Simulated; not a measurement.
# Mo(100) / 5.0 Å vacuum / V(100): current against voltage

Wanted: I(V), the biased transmission and the potential profile of Mo(100) / 5.0 Å vacuum / V(100).

Calculated with an electronic-structure code; plane-wave DFT, PBE, PAW files; density and current solved under bias between two reservoirs (Landauer), atoms on ideal sites; PAW set soft_1.

### 1. Starting point

The cell holds 32 atoms: 15 Mo and 17 V. Cell: a = 3.147 Å, b = 3.147 Å, c = 63.411 Å, α = 90.0°, β = 90.0°, γ = 90.0°. It derives from Mo and V. Regions: left lead, 15 atoms (15 Mo); right lead, 17 atoms (17 V). Vacuum lies along c.

### 2. Under bias

The density is solved on a 6×6 mesh with one point along the slab's normal, since vacuum closes the cell; the transmission takes a finer 14×14 mesh, because tunnelling weighs small parts of the zone. The current is taken at 300 K, and the energy step of 0.036 eV resolves that Fermi function; the density is filled with the wider smearing of 0.1 eV, which the coarser mesh needs. The outer part of each lead acts as a reservoir. Both signs of the bias are run because the two electrodes differ.

Contents of input.yaml:

```yaml
crystal:
  lattice:
    - [3.147, 0.0, 0.0]
    - [0.0, 3.147, 0.0]
    - [0.0, 0.0, 63.4112257733]
  atoms:
    - { symbol: Mo, position: [0.0, 0.0, 0.1103905486] }
    - { symbol: Mo, position: [0.5, 0.5, 0.1352047669] }
    - { symbol: Mo, position: [0.0, 0.0, 0.1600189852] }
    - { symbol: Mo, position: [0.5, 0.5, 0.1848332035] }
    - { symbol: Mo, position: [0.0, 0.0, 0.2096474219] }
    - { symbol: Mo, position: [0.5, 0.5, 0.2344616402] }
    - { symbol: Mo, position: [0.0, 0.0, 0.2592758585] }
    - { symbol: Mo, position: [0.5, 0.5, 0.2840900768] }
    - { symbol: Mo, position: [0.0, 0.0, 0.3089042951] }
    - { symbol: Mo, position: [0.5, 0.5, 0.3337185134] }
    - { symbol: Mo, position: [0.0, 0.0, 0.3585327317] }
    - { symbol: Mo, position: [0.5, 0.5, 0.3833469501] }
    - { symbol: Mo, position: [0.0, 0.0, 0.4081611684] }
    - { symbol: Mo, position: [0.5, 0.5, 0.4329753867] }
    - { symbol: Mo, position: [0.0, 0.0, 0.457789605] }
    - { symbol: V, position: [0.0, 0.0, 0.5366399969] }
    - { symbol: V, position: [0.5, 0.5, 0.5587005878] }
    - { symbol: V, position: [0.0, 0.0, 0.5807611787] }
    - { symbol: V, position: [0.5, 0.5, 0.6028217696] }
    - { symbol: V, position: [0.0, 0.0, 0.6248823605] }
    - { symbol: V, position: [0.5, 0.5, 0.6469429514] }
    - { symbol: V, position: [0.0, 0.0, 0.6690035423] }
    - { symbol: V, position: [0.5, 0.5, 0.6910641332] }
    - { symbol: V, position: [0.0, 0.0, 0.7131247241] }
    - { symbol: V, position: [0.5, 0.5, 0.735185315] }
    - { symbol: V, position: [0.0, 0.0, 0.757245906] }
    - { symbol: V, position: [0.5, 0.5, 0.7793064969] }
    - { symbol: V, position: [0.0, 0.0, 0.8013670878] }
    - { symbol: V, position: [0.5, 0.5, 0.8234276787] }
    - { symbol: V, position: [0.0, 0.0, 0.8454882696] }
    - { symbol: V, position: [0.5, 0.5, 0.8675488605] }
    - { symbol: V, position: [0.0, 0.0, 0.8896094514] }
kpoints:
  mp_grid: { grid: [6, 6, 1] }
hamiltonian:
  xc: pbe
  pseudopotentials: { kind: paw, paw: { folder: soft_1 } }
scf:
  occupations: { method: fermi_dirac, width: 0.1 }
  max_iter: 80
output:
  current_voltage:
    leads: [[6, 8], [22, 24]]
    bias: [0.8, -0.8, 1.6, -1.6]
    kmesh: [14, 14]
    de: 0.036
    electrode_ends: [14, 15]
  write_potential: true
  write_density: true
  volumetric_format: npy
  elf: true
```

On the command line:

```
$ dft run input.yaml --threads 4 --pin off --max-ram 15360MiB --backend cpu --events-out ev --progress --plain --runs-dir out
```

Numbers of over 12 decimals in the logs are rounded to 6 here.

Log:

```text
Engine: dft, aarch64-unknown-linux-gnu
Pseudopotentials: kind: paw
Pseudopotential: Mo, paw, valence charge 14, recommended cutoff 420 eV (normal), soft_1/Mo.paw
Pseudopotential: V, paw, valence charge 13, recommended cutoff 420 eV (normal), soft_1/V.paw
Functional definition: PBE
  parameter kappa = 0.804
  parameter beta = 0.066725
  exchange = pbe_x(kappa = kappa, mu = beta*pi^2/3)
  correlation = pbe_c(beta = beta)
Crystal: 32 atoms, lattice volume = 628.000 Å³
Basis set: ecut = 420 eV, 12355 PW (Γ)
Bands: 259, of which v1, the nominal top of the filled ones, is band 216 counted from 1 (215 counted from 0)
Symmetry: 8 space group operations
Space group: P4mm (ITA 99), of the structure as read, at distance tolerance 8.6e-5 Å
k-points: 10 of 36
Non-local potential: Mo, projectors of the file, l = 0: 3, l = 1: 2, l = 2: 2, l = 3: 1
Non-local potential: V, projectors of the file, l = 0: 3, l = 1: 2, l = 2: 3, l = 3: 1
PAW form: soft (Blöchl's): semilocal exchange-correlation on the pseudo side does not see the compensation charge
PAW one-centre angular grid: Mo, 590 points (default); XC on 64 Gauss nodes
PAW one-centre angular grid: V, 590 points (default); XC on 64 Gauss nodes
Initial wavefunctions: pseudopotential atomic-orbital guess
Functional: x = pbe(κ = 0.804, μ = 0.219515), c = pbe(β = 0.066725)
SCF iter   1: F=—  HF=-123898.447803 eV  |F-HF|=—  |Δ(HF+E_count)|=         —  Δρ=1.40e-1  dr2=2.63e4  ethr=3.10e-3  ⟨swp⟩=9.8  Hψ=11844  notcnv=0
preconditioner: auto → LDOS  [metal: Δε(μ)=0.003 eV  Ē_g=3.538 eV  σ=0.100 eV  W_gap=0.01  n_scr=182 (ndim 8)  ℏωp=19.6 eV  f_vac=0.203  D(μ)=39.38/eV (n_scr^D=434)  β→1.0]
SCF iter   2: F=—  HF=-123903.061155 eV  |F-HF|=—  |Δ(HF+E_count)|=    4.61e0  Δρ=1.84e-1  dr2=3.48e3  ethr=3.10e-3  ⟨swp⟩=17.4  Hψ=22694  notcnv=0  defer=3
SCF iter   3: F=—  HF=-123849.331184 eV  |F-HF|=—  |Δ(HF+E_count)|=    5.37e1  Δρ=5.18e-2  dr2=5.68e2  ethr=3.10e-3  ⟨swp⟩=8.5  Hψ=9122  notcnv=0  defer=7
SCF iter   4: F=—  HF=-123871.456572 eV  |F-HF|=—  |Δ(HF+E_count)|=    2.21e1  Δρ=5.02e-2  dr2=3.42e3  ethr=3.10e-3  ⟨swp⟩=17.6  Hψ=22569  notcnv=0  defer=7  recentre
SCF iter   5: F=—  HF=-123845.109915 eV  |F-HF|=—  |Δ(HF+E_count)|=    2.63e1  Δρ=1.58e-2  dr2=3.92e1  ethr=3.10e-3  ⟨swp⟩=11.1  Hψ=8375  notcnv=0  defer=13
SCF iter   6: F=—  HF=-123844.750942 eV  |F-HF|=—  |Δ(HF+E_count)|=   3.59e-1  Δρ=5.87e-3  dr2=9.27e0  ethr=3.10e-3  ⟨swp⟩=3.2  Hψ=3167  notcnv=0  defer=3
SCF iter   7: F=—  HF=-123844.708485 eV  |F-HF|=—  |Δ(HF+E_count)|=   4.25e-2  Δρ=3.66e-3  dr2=6.73e0  ethr=2.15e-3  ⟨swp⟩=2.6  Hψ=2872  notcnv=0  defer=2
SCF iter   8: F=—  HF=-123844.658971 eV  |F-HF|=—  |Δ(HF+E_count)|=   4.95e-2  Δρ=2.10e-3  dr2=1.57e0  ethr=1.56e-3  ⟨swp⟩=2.3  Hψ=2780  notcnv=0  defer=1
SCF iter   9: F=—  HF=-123844.627674 eV  |F-HF|=—  |Δ(HF+E_count)|=   3.13e-2  Δρ=1.38e-3  dr2=1.46e0  ethr=3.64e-4  ⟨swp⟩=3.9  Hψ=3671  notcnv=0  defer=7
SCF iter  10: F=—  HF=-123844.590044 eV  |F-HF|=—  |Δ(HF+E_count)|=   3.76e-2  Δρ=8.81e-4  dr2=1.15e0  ethr=3.39e-4  ⟨swp⟩=2.4  Hψ=2692  notcnv=0  defer=4
[...]
SCF iter  13: F=—  HF=-123844.422909 eV  |F-HF|=—  |Δ(HF+E_count)|=   7.32e-2  Δρ=9.94e-4  dr2=8.19e-2  ethr=6.23e-5  ⟨swp⟩=2.6  Hψ=3292  notcnv=0  defer=1
SCF iter  14: F=—  HF=-123844.394748 eV  |F-HF|=—  |Δ(HF+E_count)|=   2.82e-2  Δρ=5.35e-4  dr2=2.37e-2  ethr=1.90e-5  ⟨swp⟩=3.0  Hψ=3699  notcnv=0  defer=1
SCF iter  15: F=—  HF=-123844.398547 eV  |F-HF|=—  |Δ(HF+E_count)|=   3.80e-3  Δρ=2.11e-4  dr2=2.41e-3  ethr=5.50e-6  ⟨swp⟩=2.2  Hψ=3644  notcnv=0
SCF iter  16: F=—  HF=-123844.399493 eV  |F-HF|=—  |Δ(HF+E_count)|=   9.46e-4  Δρ=9.11e-5  dr2=3.92e-4  ethr=5.59e-7  ⟨swp⟩=2.5  Hψ=3577  notcnv=0
SCF iter  17: F=—  HF=-123844.399540 eV  |F-HF|=—  |Δ(HF+E_count)|=   4.76e-5  Δρ=4.50e-5  dr2=1.03e-4  ethr=9.10e-8  ⟨swp⟩=2.2  Hψ=3565  notcnv=0
SCF iter  18: F=—  HF=-123844.399535 eV  |F-HF|=—  |Δ(HF+E_count)|=   5.66e-6  Δρ=1.99e-5  dr2=1.98e-5  ethr=2.38e-8  ⟨swp⟩=2.4  Hψ=3311  notcnv=0
SCF iter  19: F=—  HF=-123844.400560 eV  |F-HF|=—  |Δ(HF+E_count)|=   1.03e-3  Δρ=6.83e-6  dr2=3.04e-6  ethr=4.60e-9  ⟨swp⟩=2.7  Hψ=3706  notcnv=0
SCF iter  20: F=—  HF=-123844.400564 eV  |F-HF|=—  |Δ(HF+E_count)|=   3.30e-6  Δρ=4.19e-6  dr2=4.30e-7  ethr=7.06e-10  ⟨swp⟩=2.9  Hψ=3572  notcnv=0
SCF iter  21: F=—  HF=-123844.400564 eV  |F-HF|=—  |Δ(HF+E_count)|=   1.21e-8  Δρ=2.90e-6  dr2=2.37e-7  ethr=9.98e-11  ⟨swp⟩=2.8  Hψ=3917  notcnv=0
SCF iter  22: F=-123844.400563 eV  HF=-123844.400564 eV  |F-HF|=6.93e-8  |Δ(HF+E_count)|=  5.97e-10  Δρ=1.19e-6  dr2=7.28e-8  ethr=2.32e-11  ⟨swp⟩=19.0  Hψ=12611  notcnv=0
SCF 1 converged in 22 iterations: F = -123844.400563 eV  dr2 = 7.28e-8
  greatest PAW one-centre occupation: 1.000 electrons in one spin orbital (limit 2), on the V atom at site 27 (counted from 0), in its partial waves of l = 0
bias +0 V, iteration  1: dr2 3.59e-1 eV, mean Fermi level 13.0173 eV
bias +0 V, iteration  2: dr2 2.60e-3 eV, mean Fermi level 13.0178 eV
bias +0 V, iteration  3: dr2 2.10e-3 eV, mean Fermi level 13.0174 eV
bias +0 V, iteration  4: dr2 6.02e-5 eV, mean Fermi level 13.0180 eV
bias +0 V, iteration  5: dr2 2.10e-5 eV, mean Fermi level 13.0181 eV
bias +0 V, iteration  6: dr2 3.88e-6 eV, mean Fermi level 13.0182 eV
bias +0 V, iteration  7: dr2 1.74e-7 eV, mean Fermi level 13.0183 eV
bias +0 V, iteration  8: dr2 3.15e-8 eV, mean Fermi level 13.0183 eV
bias +0.8 V, iteration  1: dr2 3.51e3 eV, mean Fermi level 13.1627 eV
bias +0.8 V, iteration  2: dr2 9.81e1 eV, mean Fermi level 13.0722 eV
bias +0.8 V, iteration  3: dr2 1.33e1 eV, mean Fermi level 13.0333 eV
bias +0.8 V, iteration  4: dr2 7.44e-1 eV, mean Fermi level 13.0279 eV
bias +0.8 V, iteration  5: dr2 3.72e-2 eV, mean Fermi level 13.0270 eV
bias +0.8 V, iteration  6: dr2 5.99e-3 eV, mean Fermi level 13.0279 eV
bias +0.8 V, iteration  7: dr2 1.39e-3 eV, mean Fermi level 13.0280 eV
bias +0.8 V, iteration  8: dr2 1.01e-4 eV, mean Fermi level 13.0283 eV
bias +0.8 V, iteration  9: dr2 1.88e-5 eV, mean Fermi level 13.0284 eV
bias +0.8 V, iteration 10: dr2 3.81e-6 eV, mean Fermi level 13.0284 eV
bias +0.8 V, iteration 11: dr2 8.43e-7 eV, mean Fermi level 13.0284 eV
bias +0.8 V, iteration 12: dr2 5.61e-8 eV, mean Fermi level 13.0284 eV
bias -0.8 V, iteration  1: dr2 3.07e0 eV, mean Fermi level 13.0145 eV
bias -0.8 V, iteration  2: dr2 6.11e-1 eV, mean Fermi level 13.0191 eV
bias -0.8 V, iteration  3: dr2 4.80e-2 eV, mean Fermi level 13.0189 eV
bias -0.8 V, iteration  4: dr2 8.40e-3 eV, mean Fermi level 13.0197 eV
bias -0.8 V, iteration  5: dr2 2.34e-3 eV, mean Fermi level 13.0191 eV
bias -0.8 V, iteration  6: dr2 5.17e-4 eV, mean Fermi level 13.0193 eV
bias -0.8 V, iteration  7: dr2 7.43e-5 eV, mean Fermi level 13.0194 eV
bias -0.8 V, iteration  8: dr2 3.90e-6 eV, mean Fermi level 13.0194 eV
bias -0.8 V, iteration  9: dr2 7.64e-7 eV, mean Fermi level 13.0194 eV
bias -0.8 V, iteration 10: dr2 1.61e-7 eV, mean Fermi level 13.0194 eV
bias -0.8 V, iteration 11: dr2 8.60e-9 eV, mean Fermi level 13.0194 eV
bias +1.6 V, iteration  1: dr2 2.49e1 eV, mean Fermi level 13.0436 eV
bias +1.6 V, iteration  2: dr2 8.00e-1 eV, mean Fermi level 13.0497 eV
bias +1.6 V, iteration  3: dr2 6.61e-1 eV, mean Fermi level 13.0535 eV
bias +1.6 V, iteration  4: dr2 1.33e-2 eV, mean Fermi level 13.0545 eV
bias +1.6 V, iteration  5: dr2 1.78e-3 eV, mean Fermi level 13.0552 eV
bias +1.6 V, iteration  6: dr2 2.70e-3 eV, mean Fermi level 13.0543 eV
bias +1.6 V, iteration  7: dr2 1.17e-3 eV, mean Fermi level 13.0548 eV
bias +1.6 V, iteration  8: dr2 3.37e-4 eV, mean Fermi level 13.0552 eV
bias +1.6 V, iteration  9: dr2 1.82e-5 eV, mean Fermi level 13.0553 eV
[...]
bias -1.6 V, iteration  1: dr2 2.72e1 eV, mean Fermi level 13.0075 eV
bias -1.6 V, iteration  2: dr2 1.96e0 eV, mean Fermi level 13.0162 eV
bias -1.6 V, iteration  3: dr2 8.07e-1 eV, mean Fermi level 13.0166 eV
bias -1.6 V, iteration  4: dr2 1.59e-1 eV, mean Fermi level 13.0208 eV
bias -1.6 V, iteration  5: dr2 3.54e-2 eV, mean Fermi level 13.0190 eV
bias -1.6 V, iteration  6: dr2 3.80e-3 eV, mean Fermi level 13.0197 eV
bias -1.6 V, iteration  7: dr2 1.02e-3 eV, mean Fermi level 13.0202 eV
bias -1.6 V, iteration  8: dr2 8.16e-5 eV, mean Fermi level 13.0201 eV
bias -1.6 V, iteration  9: dr2 1.91e-5 eV, mean Fermi level 13.0201 eV
bias -1.6 V, iteration 10: dr2 5.37e-6 eV, mean Fermi level 13.0202 eV
bias -1.6 V, iteration 11: dr2 5.24e-7 eV, mean Fermi level 13.0202 eV
bias -1.6 V, iteration 12: dr2 9.89e-8 eV, mean Fermi level 13.0202 eV
transmission: 130 of 1296 steps passed
transmission: 262 of 1296 steps passed
[...]
transmission: 1332 of 1332 steps passed
WARN: The output density's exchange-correlation potential varies sharply where the density is thin. Do not read a vacuum level from v_tot or v_xc, or from such a field of the output density. On a cell that repeats whose density bears no net charge and no dipole along the vacuum's axis use v_es (v_loc + v_h of the components); under efield.dipole_correction with no amplitude use v_es + v_field, which holds any externa [...]
SCF converged after 22 iterations
Free energy (F): -123844.400563 eV
Harris-Foulkes:  -123844.400564 eV  (|F-HF|=6.93e-8)
Internal energy: -123843.127001 eV  (E = F + TS)
E sigma→0 (E₀):  -123843.763782 eV
Entropy (-TS):   -1.273563 eV (-39.799 meV/atom)
Fermi energy:    13.016053 eV
--- Per-component energies (eV) ---
  E_band       = -5761.046937
  E_kinetic    = 11331.129531
  E_local      = -590787.842262  (includes V_loc(G=0)·N_el)
  E_nonlocal   = 3608.623450
  E_hartree    = 290916.660570
  E_xc         = -4586.715838
  E_vxc        = -5752.789820  (∫ρ·V_xc dr)
  E_paw        = -67304.179552  (= ΣΔE_a)
  E_vpaw       = -5993.587828  (= ΣTr[D̂ρ^β])
  E_aug_tail   = 0.017237  (compensation charges beyond the density's cutoff)
  E_ewald      = 232979.179864
  E_smearing   = -1.273563  (= −TS)
  E_closure    = -0.000000  (closes the sum)
  Σ components = -123844.400563   (vs F -123844.400563, Δ=0.00e0)
--- Band table (eV; the first three rows and the last of 10) ---
  k-point 0: bands = [... 212 lower, 13.2181, 13.2181, 13.2404, 13.2419, 13.2419, 13.2582, 13.2582, 13.3127, ... 39 higher]
  k-point 1: bands = [... 212 lower, 12.9835, 13.0936, 13.0982, 13.1714, 13.1861, 13.2303, 13.2345, 13.2856, ... 39 higher]
  k-point 2: bands = [... 212 lower, 13.0242, 13.0496, 13.0631, 13.1187, 13.1561, 13.2078, 13.2367, 13.2559, ... 39 higher]
  k-point 9: bands = [... 212 lower, 13.3138, 13.3138, 13.5101, 13.5101, 13.6977, 13.6977, 14.2143, 14.2143, ... 39 higher]
--- Current–voltage curve ---
  leads      : [6, 8] from 7.00 to 29.03 and [22, 24] from 34.03 to 56.41 Å, reservoirs outside 21.02 and 42.17
  electrodes : end at 29.03 and 34.03 Å
  density    : 527 bands, filled at a thermal energy of 1.000e-1 eV; current at 300 K
  bias (V)   current (A)   every other point   every other energy   edges, levels   drop (V)   electrons moved   misfit (meV)   iterations
        +0      0.0000e0            0.0000e0             0.0000e0        0.0000e0     +0.000            0.00e0           41.5   8
      +0.8     9.3059e-6           7.8072e-6            9.3277e-6       5.9656e-8     +0.748           6.84e-3           33.9   12
      -0.8    -6.6796e-6          -6.8626e-6           -6.7106e-6       5.9803e-7     -0.725          -9.40e-3           48.0   11
      +1.6     1.3729e-5           1.3007e-5            1.3725e-5       3.7765e-8     +1.501           1.61e-2           76.0   12
      -1.6    -1.4461e-5          -1.3649e-5           -1.4425e-5       1.4424e-6     -1.452          -1.96e-2           66.9   12
  At 0 V the conductance is 9.3616e-6 S, 9.4528e13 S/m².
```

Run time: 61 min. Hardware: 4 threads of Arm Neoverse V1, shared host; peak memory 7.5 GiB; 3.3 h of CPU time.

In the SCF lines HF is the Harris–Foulkes energy and dr2 the Hartree energy of the density residual, in eV; the loop may stop once dr2 is under the threshold and the program's other checks hold. Hψ counts applications of the Hamiltonian.

This run has no spin polarisation, although V can carry a moment.

Numbers from this step:

| Item | Value |
| --- | --- |
| free energy | -123844.4006 eV |
| energy at zero smearing | -123843.7638 eV |
| Fermi energy | 13.02 eV |
| conductance at 0 V | 9.45e13 S/m² |
| conductance at 0 V per cell | 0.1208 G₀ |
| current at 0.8 V | 9.31e-6 A |
| voltage drop at 0.8 V | 0.7479 V |
| current at -0.8 V | -6.68e-6 A |
| voltage drop at -0.8 V | -0.7250 V |
| current at 1.6 V | 1.37e-5 A |
| voltage drop at 1.6 V | 1.501 V |
| current at -1.6 V | -1.45e-5 A |
| voltage drop at -1.6 V | -1.452 V |
| cell area | 9.904 Å² |
| I/V at the lowest positive bias, per cell | 0.1501 G₀ |

Cell area 9.904 Å². Table of current through one cell, I by bias:

| bias (V) | current through one cell, I (μA) |
| --- | --- |
| -1.60 | -14.5 |
| -0.80 | -6.68 |
| 0.00 | 0 |
| 0.80 | 9.31 |
| 1.60 | 13.7 |

Curves for up to five of the biases; the window between the two Fermi levels is ±V/2. Transmission per spin, zone mean against energy, zero at the mean Fermi level; read off at these points:

| energy (eV) | 0 V | 0.8 V | -0.8 V | 1.6 V | -1.6 V |
| --- | --- | --- | --- | --- | --- |
| -1.080 | - | - | - | 0.111 | 0.0130 |
| -1.008 | - | - | - | 0.163 | 0.00891 |
| -0.900 | - | - | - | 0.137 | 0.0176 |
| -0.828 | - | - | - | 0.137 | 0.0194 |
| -0.720 | - | - | - | 0.114 | 0.0278 |
| -0.648 | - | 0.0929 | 0.0191 | 0.110 | 0.0271 |
| -0.576 | - | 0.109 | 0.0215 | 0.124 | 0.0304 |
| -0.468 | - | 0.140 | 0.0416 | 0.124 | 0.0313 |
| -0.396 | - | 0.143 | 0.0270 | 0.120 | 0.0519 |
| -0.288 | 0.0891 | 0.117 | 0.0306 | 0.0899 | 0.109 |
| -0.216 | 0.118 | 0.116 | 0.0194 | 0.0999 | 0.0708 |
| -0.144 | 0.127 | 0.129 | 0.0948 | 0.0938 | 0.0615 |
| -0.108 | 0.146 | 0.123 | 0.0881 | 0.0634 | 0.0731 |
| -0.036 | 0.109 | 0.138 | 0.0951 | 0.0679 | 0.0741 |
| 0.000 | 0.117 | 0.153 | 0.129 | 0.0897 | 0.0975 |
| 0.036 | 0.129 | 0.165 | 0.111 | 0.0824 | 0.103 |
| 0.108 | 0.138 | 0.174 | 0.135 | 0.0885 | 0.209 |
| 0.144 | 0.100 | 0.197 | 0.170 | 0.111 | 0.185 |
| 0.216 | 0.165 | 0.189 | 0.160 | 0.0989 | 0.145 |
| 0.288 | 0.192 | 0.175 | 0.145 | 0.110 | 0.175 |
| 0.396 | - | 0.160 | 0.163 | 0.116 | 0.185 |
| 0.468 | - | 0.147 | 0.210 | 0.115 | 0.196 |
| 0.576 | - | 0.108 | 0.238 | 0.127 | 0.225 |
| 0.648 | - | 0.111 | 0.230 | 0.134 | 0.185 |
| 0.720 | - | - | - | 0.138 | 0.196 |
| 0.828 | - | - | - | 0.179 | 0.179 |
| 0.900 | - | - | - | 0.192 | 0.131 |
| 1.008 | - | - | - | 0.231 | 0.158 |
| 1.080 | - | - | - | 0.263 | 0.136 |

Open channels of the leads at 0 V, zone mean against energy, zero at the Fermi level:

| energy (eV) | channels left | channels right |
| --- | --- | --- |
| -0.288 | 1.58 | 3.40 |
| -0.252 | 1.58 | 3.48 |
| -0.216 | 1.62 | 3.20 |
| -0.180 | 1.58 | 3 |
| -0.144 | 1.60 | 2.86 |
| -0.108 | 1.56 | 2.94 |
| -0.072 | 1.56 | 2.92 |
| -0.036 | 1.58 | 2.84 |
| 0.000 | 1.70 | 2.71 |
| 0.036 | 1.74 | 2.63 |
| 0.072 | 1.62 | 2.51 |
| 0.108 | 1.70 | 2.39 |
| 0.144 | 1.38 | 2.39 |
| 0.180 | 1.77 | 2.39 |
| 0.216 | 1.89 | 2.27 |
| 0.252 | 1.83 | 2.22 |
| 0.288 | 1.95 | 2.12 |

The Hartree potential energy less that at 0 V, planar mean by z:

| z (Å) | 0.8 V (eV) | -0.8 V (eV) | 1.6 V (eV) | -1.6 V (eV) |
| --- | --- | --- | --- | --- |
| 0.0 | 0.0150 | -0.0026 | 0.0539 | 4.6e-4 |
| 2.5 | 0.222 | -0.210 | 0.467 | -0.414 |
| 5.0 | 0.403 | -0.391 | 0.824 | -0.779 |
| 7.5 | 0.409 | -0.398 | 0.836 | -0.797 |
| 10.0 | 0.409 | -0.398 | 0.835 | -0.797 |
| 12.5 | 0.405 | -0.393 | 0.830 | -0.789 |
| 15.0 | 0.400 | -0.385 | 0.823 | -0.773 |
| 17.5 | 0.389 | -0.367 | 0.799 | -0.742 |
| 20.0 | 0.379 | -0.355 | 0.775 | -0.707 |
| 22.5 | 0.365 | -0.357 | 0.745 | -0.690 |
| 25.0 | 0.337 | -0.351 | 0.684 | -0.688 |
| 27.5 | 0.251 | -0.336 | 0.549 | -0.635 |
| 30.0 | 0.209 | -0.309 | 0.432 | -0.623 |
| 32.5 | -0.109 | 0.0971 | -0.508 | 0.154 |
| 35.0 | -0.306 | 0.315 | -0.688 | 0.619 |
| 37.5 | -0.365 | 0.370 | -0.736 | 0.743 |
| 40.0 | -0.371 | 0.364 | -0.739 | 0.743 |
| 42.5 | -0.378 | 0.372 | -0.743 | 0.743 |
| 45.0 | -0.381 | 0.376 | -0.748 | 0.765 |
| 47.5 | -0.384 | 0.393 | -0.754 | 0.790 |
| 50.0 | -0.388 | 0.399 | -0.759 | 0.798 |
| 52.5 | -0.389 | 0.401 | -0.762 | 0.801 |
| 55.0 | -0.389 | 0.401 | -0.762 | 0.801 |
| 57.5 | -0.399 | 0.410 | -0.779 | 0.821 |
| 60.0 | -0.267 | 0.279 | -0.508 | 0.563 |
| 62.5 | -0.0607 | 0.0731 | -0.0970 | 0.152 |

Valence density in the ca plane at fractional y = 0.000, with atoms of Mo and V within 0.2 Å of it. It is the smooth field of the valence electrons, not physical close to the nuclei.

Ten steps, logarithmic in the rise over the least value, from '0' (0 e/Å³) to '9' (15 e/Å³), each cell a mean:
```
53223688742224788630000000158984223699632247
42222466532223566420000000025642222355422224
22222223222222232210000000011222211222221122
22222222222222221100000000001111111111111111
22222222222222222100000000001122111111111111
32222344322222344310000000013332222233222222
52223577642224677520000000147863222577522236
63223688752225788631000000269985223799732248
```
Columns run along c (16.0 Å, from fractional 0.37 to 0.62 of the cell), rows up along a (3.1 Å). Atoms in or near the plane, at fractional coordinates: Mo at (0.41, 0.00), Mo at (0.46, 0.00), V at (0.54, 0.00), V at (0.58, 0.00).

(Part 1 of 2 ends here.)

[Logs are printed without paths, hosts, clocks, repeated set-up lines and the standing remarks that a program may print on its own settings, such as how far it seeks lower states.]

[Hosts, paths, dates, database ids (printed as entryN), source tags and the programs' standing remarks are cut or masked in the printed files.]
